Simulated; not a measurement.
# What ZrPbO3 (model cell, started as cubic perovskite with Zr in the octahedra) distorts into, part 3 of 3

Wanted: the energy along a soft mode of ZrPbO3 (model cell, started as cubic perovskite with Zr in the octahedra) and the structure at the end.

DFT PBEsol, scalar-relativistic, plane waves, PAW; PAW set soft_1.

So far. Step 5 (Energy along the mode, all amplitudes (two of the runs …): The lowest of the steps tried is at 0.32 Å, 37.5 meV/atom below the parent; the bottom of the well need not coincide with a step. Step 7 (The new phase in its own primitive cell): The largest force component left is 0.045 meV/Å and the pressure is -0.001 GPa, within the tolerances set. The cell now holds 13.95 Å³/atom. The relaxed cell has a = 5.842, c = 14.160 Å (conventional setting).

## (8) Modes of the new phase, k-mesh 6×6×6

A relaxed structure may still be a saddle point, so its zone-centre modes are computed. The response to a homogeneous field gives the Born charges and the dielectric tensor.

Input file input.yaml:

```yaml
crystal:
  lattice:
    - [2.9212274417, 1.6865714499, 4.7198829015]
    - [-2.9212274417, 1.6865714499, 4.7198829015]
    - [0.0, -3.3731428997, 4.7198829015]
  atoms:
    - { symbol: Pb, position: [0.75, 0.75, 0.75] }
    - { symbol: Pb, position: [0.25, 0.25, 0.25] }
    - { symbol: Zr, position: [0.5, 0.5, 0.5] }
    - { symbol: Zr, position: [0.0, 0.0, 0.0] }
    - { symbol: O, position: [0.1833045072, 0.75, 0.3166954928] }
    - { symbol: O, position: [0.8166954928, 0.25, 0.6833045072] }
    - { symbol: O, position: [0.3166954928, 0.1833045072, 0.75] }
    - { symbol: O, position: [0.6833045072, 0.8166954928, 0.25] }
    - { symbol: O, position: [0.25, 0.6833045072, 0.8166954928] }
    - { symbol: O, position: [0.75, 0.3166954928, 0.1833045072] }
kpoints:
  mp_grid: { grid: [6, 6, 6] }
hamiltonian:
  xc: pbesol
  pseudopotentials: { kind: paw, paw: { folder: soft_1 }, xc_functional: pbe }
scf:
  occupations: { method: fixed }
output:
  eigenvalues: true
phonons:
  method: dfpt
  dielectric: true
  rigid_motions: translations
```

Command:

```bash
$ dft run input.yaml --threads 8 --pin off --max-ram 16384MiB --backend cpu --events-out ev --progress --plain --runs-dir out
```

Numbers of over 12 decimals in the logs are rounded to 6 here.

Log:

```text
[...]
Crystal: 10 atoms, lattice volume = 139.525 Å³
Basis set: ecut = 420 eV, 2727 PW (Γ), exchange–correlation on 80×80×80 points (8 copies of the dense FFT grid, shifted against one another)
Bands: 54, of which v1, the nominal top of the filled ones, is band 44 counted from 1 (43 counted from 0)
Symmetry: 12 space group operations
k-points: 112 of 216 (irreducible under 1 space group operation, time reversal used)
[...]
SCF iter   1: F=—  HF=-35148.527274 eV  |F-HF|=—  |Δ(HF+E_count)|=         —  Δρ=5.17e-2  dr2=6.15e0  ethr=3.10e-3  ⟨swp⟩=5.0  Hψ=19913  notcnv=0  defer=782
[...]
SCF iter  10: F=-35146.576371 eV  HF=-35146.576371 eV  |F-HF|=1.46e-11  |Δ(HF+E_count)|=  3.57e-10  Δρ=1.31e-7  dr2=1.97e-11  ethr=1.00e-12  ⟨swp⟩=15.1  Hψ=41038  notcnv=0
SCF 1 converged in 10 iterations: F = -35146.576371 eV  dr2 = 1.97e-11
[...]
NSCF: frozen V_eff on 6 k-points
DFPT response loops at Γ: preconditioner auto → Resta (q_TF=auto, 2.527 Å⁻¹)  ε∞=4.7 (no band partly filled); β = 1.00, the filter's whole step (`scf.mixing.beta` (0.50) is not read by the response loops at its default; to damp them type it under 1.00, their step now; it binds the ground state too); Broyden in place of MSR1
── the response to a field inside a basis, on 6×6×6 k-points: an SCF that follows is theirs, and a resumed run solves both again ──
Bands: 45, of which v1, the nominal top of the filled ones, is band 44 counted from 1 (43 counted from 0)
k-points: 28 of 216
[...]
Eigensolver: Dense (28 Hₖ)
SCF iter   1: F=—  HF=-35146.307733 eV  |F-HF|=—  |Δ(HF+E_count)|=         —  Δρ=5.41e-4  dr2=1.09e-4  ethr=1.00e-1
[...]
SCF iter   5: F=-35146.307870 eV  HF=-35146.307870 eV  |F-HF|=1.79e-9  |Δ(HF+E_count)|=   2.02e-7  Δρ=1.67e-6  dr2=3.45e-9  ethr=1.98e-10
SCF 1 converged in 5 iterations: F = -35146.307870 eV  dr2 = 3.45e-9
[...]
SCF converged after 10 iterations
Free energy (F): -35146.576371 eV
[...]
Internal energy: -35146.576371 eV  (E = F + TS)
E sigma→0 (E₀):  -35146.576371 eV
Fermi energy:    10.294877 eV
[...]
--- Band table (eV; the first three rows and the last of 112) ---
  k-point 0: bands = [... 40 lower, 9.4495, 9.5341, 9.5341, 9.6980, 13.5650, 13.5709, 13.5709, 16.0844, ... 6 higher]
  k-point 1: bands = [... 40 lower, 9.1878, 9.5094, 9.6104, 9.8472, 13.7813, 13.8020, 13.8280, 15.4861, ... 6 higher]
  k-point 2: bands = [... 40 lower, 9.1207, 9.3475, 9.5081, 9.7982, 13.9306, 14.0909, 14.3799, 14.7875, ... 6 higher]
  k-point 111: bands = [... 40 lower, 8.9739, 8.9739, 9.8663, 9.8663, 13.1590, 13.1590, 15.1642, 15.1642, ... 6 higher]
--- Phonons (Γ-DFPT): 6 representative perturbations + reference, on 112 of 216 k-points (Σ response iterations 24) ---
  k mesh reduced under 1 symmetry operation, with k and −k counted as one. Each operation leaves every solved perturbation unchanged. A smaller set is not considered because the run solves the response to a homogeneous field
  ASR residual: 6.796e-5 → 0.000e0 eV/Å²; symmetrization residual: 3.710e-6 eV/Å²
  ASR residual per site (eV/Å²): 6.80e-5 6.80e-5 1.80e-5 1.80e-5 3.86e-5 3.86e-5 3.93e-5 3.93e-5 3.86e-5 3.86e-5
  Γ frequencies (cm⁻¹): -78.91 -27.24 -27.24 0.00 0.00 0.00 22.11 43.83 43.83 110.95 110.95 162.01 162.01 167.29 182.96 182.96 253.71 268.08 286.80 288.07 288.07 297.78 327.74 327.74 461.69 487.91 487.91 537.88 537.88 771.88
  ε∞ (high-frequency dielectric tensor):
        6.741277     0.000000     0.000000
        0.000000     6.741277    -0.000000
        0.000000    -0.000000     6.533620
  softest optical mode at Γ: -78.91 cm⁻¹; the repairs (sum rule, projections) moved no ω² at Γ by more than (1.63 cm⁻¹)²
  Born effective charges Z* (e; rows j = field, columns β = displacement):
    site 0:
         3.81099    0.00000    0.00000
        -0.00000    3.81099   -0.00000
        -0.00000   -0.00000    3.33267
    site 1:
         3.81099    0.00000    0.00000
        -0.00000    3.81099   -0.00000
         0.00000   -0.00000    3.33267
    site 2:
         6.12505   -0.11222    0.00000
         0.11222    6.12505   -0.00000
        -0.00000   -0.00000    5.74987
    site 3:
         6.12505    0.11222   -0.00000
        -0.11222    6.12505   -0.00000
         0.00000   -0.00000    5.74987
    site 4:
        -3.61576    0.52611   -0.96553
         0.52611   -3.00827    0.55745
        -0.93641    0.54064   -3.02752
    site 5:
        -3.61576    0.52611   -0.96553
         0.52611   -3.00827    0.55745
        -0.93641    0.54064   -3.02752
    site 6:
        -2.70452    0.00000    0.00000
        -0.00000   -3.91951   -1.11490
         0.00000   -1.08128   -3.02752
    site 7:
        -2.70452   -0.00000    0.00000
        -0.00000   -3.91951   -1.11490
         0.00000   -1.08128   -3.02752
    site 8:
        -3.61576   -0.52611    0.96553
        -0.52611   -3.00827    0.55745
         0.93641    0.54064   -3.02752
    site 9:
        -3.61576   -0.52611    0.96553
        -0.52611   -3.00827    0.55745
         0.93641    0.54064   -3.02752
  Z* charge neutrality: 1.483e-2 e pre-enforcement
  solved inside a basis spanned on kpoints, on 6×6×6 k-points, its susceptibility summed on 10×10×10: ε∞ is read to err by 2.9e-2, Z* by 2.8e-2 e (field_mesh: kpoints solves on kpoints); Z* is corrected for what the basis lacks
  optical modes at Γ without the LO–TO term, one row a degenerate level:
      ω (cm⁻¹)  modes    IR ((D/Å)²/amu)
        -78.91      1            35.0060
        -27.24      2             0.0000
         22.11      1             0.0000
         43.83      2            58.8836
        110.95      2             0.0000
        162.01      2            28.6520
        167.29      1            34.1358
[...]
optical modes at Γ + LO–TO along q̂ = [1.0000, 0.0000, 0.0000]:
      ω (cm⁻¹)  modes    IR ((D/Å)²/amu)
[...]
optical modes at Γ + LO–TO along q̂ = [0.0000, 1.0000, 0.0000]:
      ω (cm⁻¹)  modes    IR ((D/Å)²/amu)
[...]
optical modes at Γ + LO–TO along q̂ = [0.0000, 0.0000, 1.0000]:
      ω (cm⁻¹)  modes    IR ((D/Å)²/amu)
[...]
182.96      2            79.7721
        253.71      1             0.0000
        268.08      1             0.0000
        286.80      1             0.0000
        288.07      2            12.2741
        297.78      1             0.0000
        319.64      1            14.7485
        327.74      2             0.0000
        487.91      2            71.8099
        537.88      2             0.0000
        615.10      1            93.1422
        771.88      1             0.0000
```

The job ended after 2.4 min (8 threads of Arm Neoverse V2, shared host; peak memory 3.6 GiB; 18 min of CPU time).

Numbers from this step:

* sum-rule residual before enforcement: 6.80e-5 eV/Å²
* miss of the charge sum rule: 0.01483 e
* estimated error of the dielectric tensor: 0.02877
* estimated error of the Born charges: 0.02773 e
* point group: -3m
* highest optical mode at the zone centre (no LO-TO term): 771.9 cm⁻¹
* lowest optical zone-centre mode: -78.91 cm⁻¹
* mean high-frequency dielectric constant: 6.672
* largest Born charge (third of the trace): 6.000 e
* top of the zone-centre spectrum with the field: 771.9 cm⁻¹

Without the LO-TO term. Patterns of degenerate modes are one choice out of their space. The modes at Γ (shares of kinetic energy by element, %) (negative means imaginary):

| mode | frequency (cm⁻¹) | symmetry | Pb % | Zr % | O % |
| --- | --- | --- | --- | --- | --- |
| 1 | -78.9 | A2u | 30 | 7 | 62 |
| 2 | -27.2 | Eg | 53 | 0 | 47 |
| 3 | -27.2 | Eg | 53 | 0 | 47 |
| 4 | 0.0 | acoustic | 60 | 26 | 14 |
| 5 | 0.0 | acoustic | 60 | 26 | 14 |
| 6 | 0.0 | acoustic | 60 | 26 | 14 |
| 7 | 22.1 | A2g | 97 | 0 | 3 |
| 8 | 43.8 | Eu | 30 | 12 | 58 |
| 9 | 43.8 | Eu | 30 | 12 | 58 |
| 10 | 111.0 | Eg | 47 | 0 | 53 |
| 11 | 111.0 | Eg | 47 | 0 | 53 |
| 12 | 162.0 | Eu | 10 | 44 | 47 |
| 13 | 162.0 | Eu | 10 | 44 | 47 |
| 14 | 167.3 | A2u | 10 | 63 | 27 |
| 15 | 183.0 | Eu | 0 | 20 | 80 |
| 16 | 183.0 | Eu | 0 | 20 | 80 |
| 17 | 253.7 | A1g | 0 | 0 | 100 |
| 18 | 268.1 | A1u | 0 | 77 | 23 |
| 19 | 286.8 | A2g | 3 | 0 | 97 |
| 20 | 288.1 | Eu | 0 | 96 | 4 |
| 21 | 288.1 | Eu | 0 | 96 | 4 |
| 22 | 297.8 | A1u | 0 | 23 | 77 |
| 23 | 327.7 | Eg | 1 | 0 | 99 |
| 24 | 327.7 | Eg | 1 | 0 | 99 |
| 25 | 461.7 | A2u | 0 | 3 | 97 |
| 26 | 487.9 | Eu | 0 | 2 | 98 |
| 27 | 487.9 | Eu | 0 | 2 | 98 |
| 28 | 537.9 | Eg | 0 | 0 | 100 |
| 29 | 537.9 | Eg | 0 | 0 | 100 |
| 30 | 771.9 | A2g | 0 | 0 | 100 |

Displacements in mode 1 (-78.9 cm⁻¹), the largest set to 1:
```
Pb1  0.00  0.00  0.35
Pb2  0.00  0.00  0.35
Zr3  0.00  0.00 -0.26
Zr4  0.00  0.00 -0.26
O5   0.23 -0.13 -1.00
O6   0.23 -0.13 -1.00
O7   0.00  0.26 -1.00
O8   0.00  0.26 -1.00
O9  -0.23 -0.13 -1.00
O10 -0.23 -0.13 -1.00
```

Displacements in mode 29 (537.9 cm⁻¹), the largest set to 1:
```
Pb1  0.00  0.00  0.00
Pb2  0.00  0.00  0.00
Zr3  0.00  0.00  0.00
Zr4  0.00  0.00  0.00
O5   0.41 -0.29  0.37
O6  -0.41  0.29 -0.37
O7   0.00 -1.00 -0.73
O8   0.00  1.00  0.73
O9   0.41  0.29 -0.37
O10 -0.41 -0.29  0.37
```

Optical modes at the zone centre, without and with the macroscopic field of the longitudinal modes; each column is sorted by frequency, so a row need not hold one and the same mode. Modes with and without the field, by row:

| rank among optical modes | no field (cm⁻¹) | q along (1, 0, 0) (cm⁻¹) | q along (0, 0, 1) (cm⁻¹) |
| --- | --- | --- | --- |
| 1 | -78.9 | -78.9 | -27.2 |
| 2 | -27.2 | -27.2 | -27.2 |
| 3 | -27.2 | -27.2 | 22.1 |
| 4 | 22.1 | 22.1 | 43.8 |
| 5 | 43.8 | 43.8 | 43.8 |
| 6 | 43.8 | 103.4 | 92.3 |
| 7 | 111 | 111 | 111 |
| 8 | 111 | 111 | 111 |
| 9 | 162 | 162 | 162 |
| 10 | 162 | 167.3 | 162 |
| 11 | 167.3 | 168 | 183 |
| 12 | 183 | 183 | 183 |
| 13 | 183 | 253.7 | 253.7 |
| 14 | 253.7 | 268.1 | 268.1 |
| 15 | 268.1 | 276.6 | 286.8 |
| 16 | 286.8 | 286.8 | 288.1 |
| 17 | 288.1 | 288.1 | 288.1 |
| 18 | 288.1 | 297.8 | 297.8 |
| 19 | 297.8 | 327.7 | 319.6 |
| 20 | 327.7 | 327.7 | 327.7 |
| 21 | 327.7 | 375.8 | 327.7 |
| 22 | 461.7 | 461.7 | 487.9 |
| 23 | 487.9 | 487.9 | 487.9 |
| 24 | 487.9 | 537.9 | 537.9 |
| 25 | 537.9 | 537.9 | 537.9 |
| 26 | 537.9 | 641.2 | 615.1 |
| 27 | 771.9 | 771.9 | 771.9 |

Born charge (rows field, columns displacement) (e), principal values of the symmetric part by kind of site:

| atom | atoms with these values | low | middle | high | mean |
| --- | --- | --- | --- | --- | --- |
| Pb1 | 2 | 3.33 | 3.81 | 3.81 | 3.65 |
| Zr3 | 2 | 5.75 | 6.13 | 6.13 | 6.00 |
| O5 | 6 | -4.66 | -2.70 | -2.29 | -3.22 |

In full for O5:

```
-3.62  0.53 -0.97
 0.53 -3.01  0.56
-0.94  0.54 -3.03
```

High-frequency dielectric tensor:

```
6.74 0.00 0.00
0.00 6.74 0.00
0.00 0.00 6.53
```

Transverse modes; imaginary modes are left out. Lines of the infrared spectrum (strongest = 100):

| position (cm⁻¹) | relative intensity |
| --- | --- |
| 22 | 0.0 |
| 44 | 74 |
| 111 | 0.0 |
| 162 | 36 |
| 167 | 43 |
| 183 | 100 |
| 254 | 0.0 |
| 268 | 0.0 |
| 287 | 0.0 |
| 288 | 15 |
| 298 | 0.0 |
| 328 | 0.0 |
| 462 | 49 |
| 488 | 90 |
| 538 | 0.0 |
| 772 | 0.0 |

Before it was imposed, the acoustic sum rule was missed by 6.8e-5 eV/Å² and the charge sum rule by 0.015 e. Small misses are needed for a sound result but don't prove that mesh and cutoff are converged. The lowest optical mode is imaginary, 78.9i cm⁻¹, so the energy falls along it.

## (9) Summary of results

| Item | Value |
| --- | --- |
| unstable mode of the parent | q = (-0.5, -0.5, -0.5), 182i cm⁻¹ |
| depth at the lowest point sampled | 37.5 meV/atom |
| largest atomic shift at that point | 0.32 Å |
| space group reached (within 0.01 Å) | R-3c |
| energy gained over the parent (first relaxation, on the mesh of the frozen mode) | 43.3 meV/atom |
| volume per atom, phase reached | 14.0 Å³ |
| gap on the k-mesh, phase reached | 2.69 eV |
| lowest optical zone-centre mode, phase reached | -78.9 cm⁻¹ |
| highest optical mode at the zone centre (no LO-TO term), phase reached | 772 cm⁻¹ |

Along this mode the structure falls into R-3c, 43.3 meV/atom below the parent. At the parent's cell the well is 37.45 meV/atom deep on the steps tried, with its lowest point at a shift of 0.32 Å. Relaxing atoms and cell changes the gain by +5.84 meV/atom against the lowest step (energies at zero smearing). The new phase still has an imaginary mode at the zone centre of its cell, so it is a saddle point on the way to a lower structure. Of the 4 patterns followed to their end from this parent, this one ends 3.04 meV/atom above the lowest, Imma. Each path keeps the symmetry of its pattern, so a lower phase may lie along a pattern not tried. The q mesh stands for a supercell only 8.3 Å across, so branches between the solved wavevectors are rough. Spin-orbit coupling is left out, which can matter for the heavy elements here. The PAW files were made for PBE and serve the other functionals too. The starting cell was built on a prototype and not taken from a measurement, so the phase need not exist.

[Logs are printed without paths, hosts, clocks, repeated set-up lines and the standing remarks that a program may print on its own settings, such as how far it seeks lower states.]

[Hosts, paths, dates, database ids (printed as entryN), source tags and the programs' standing remarks are cut or masked in the printed files.]
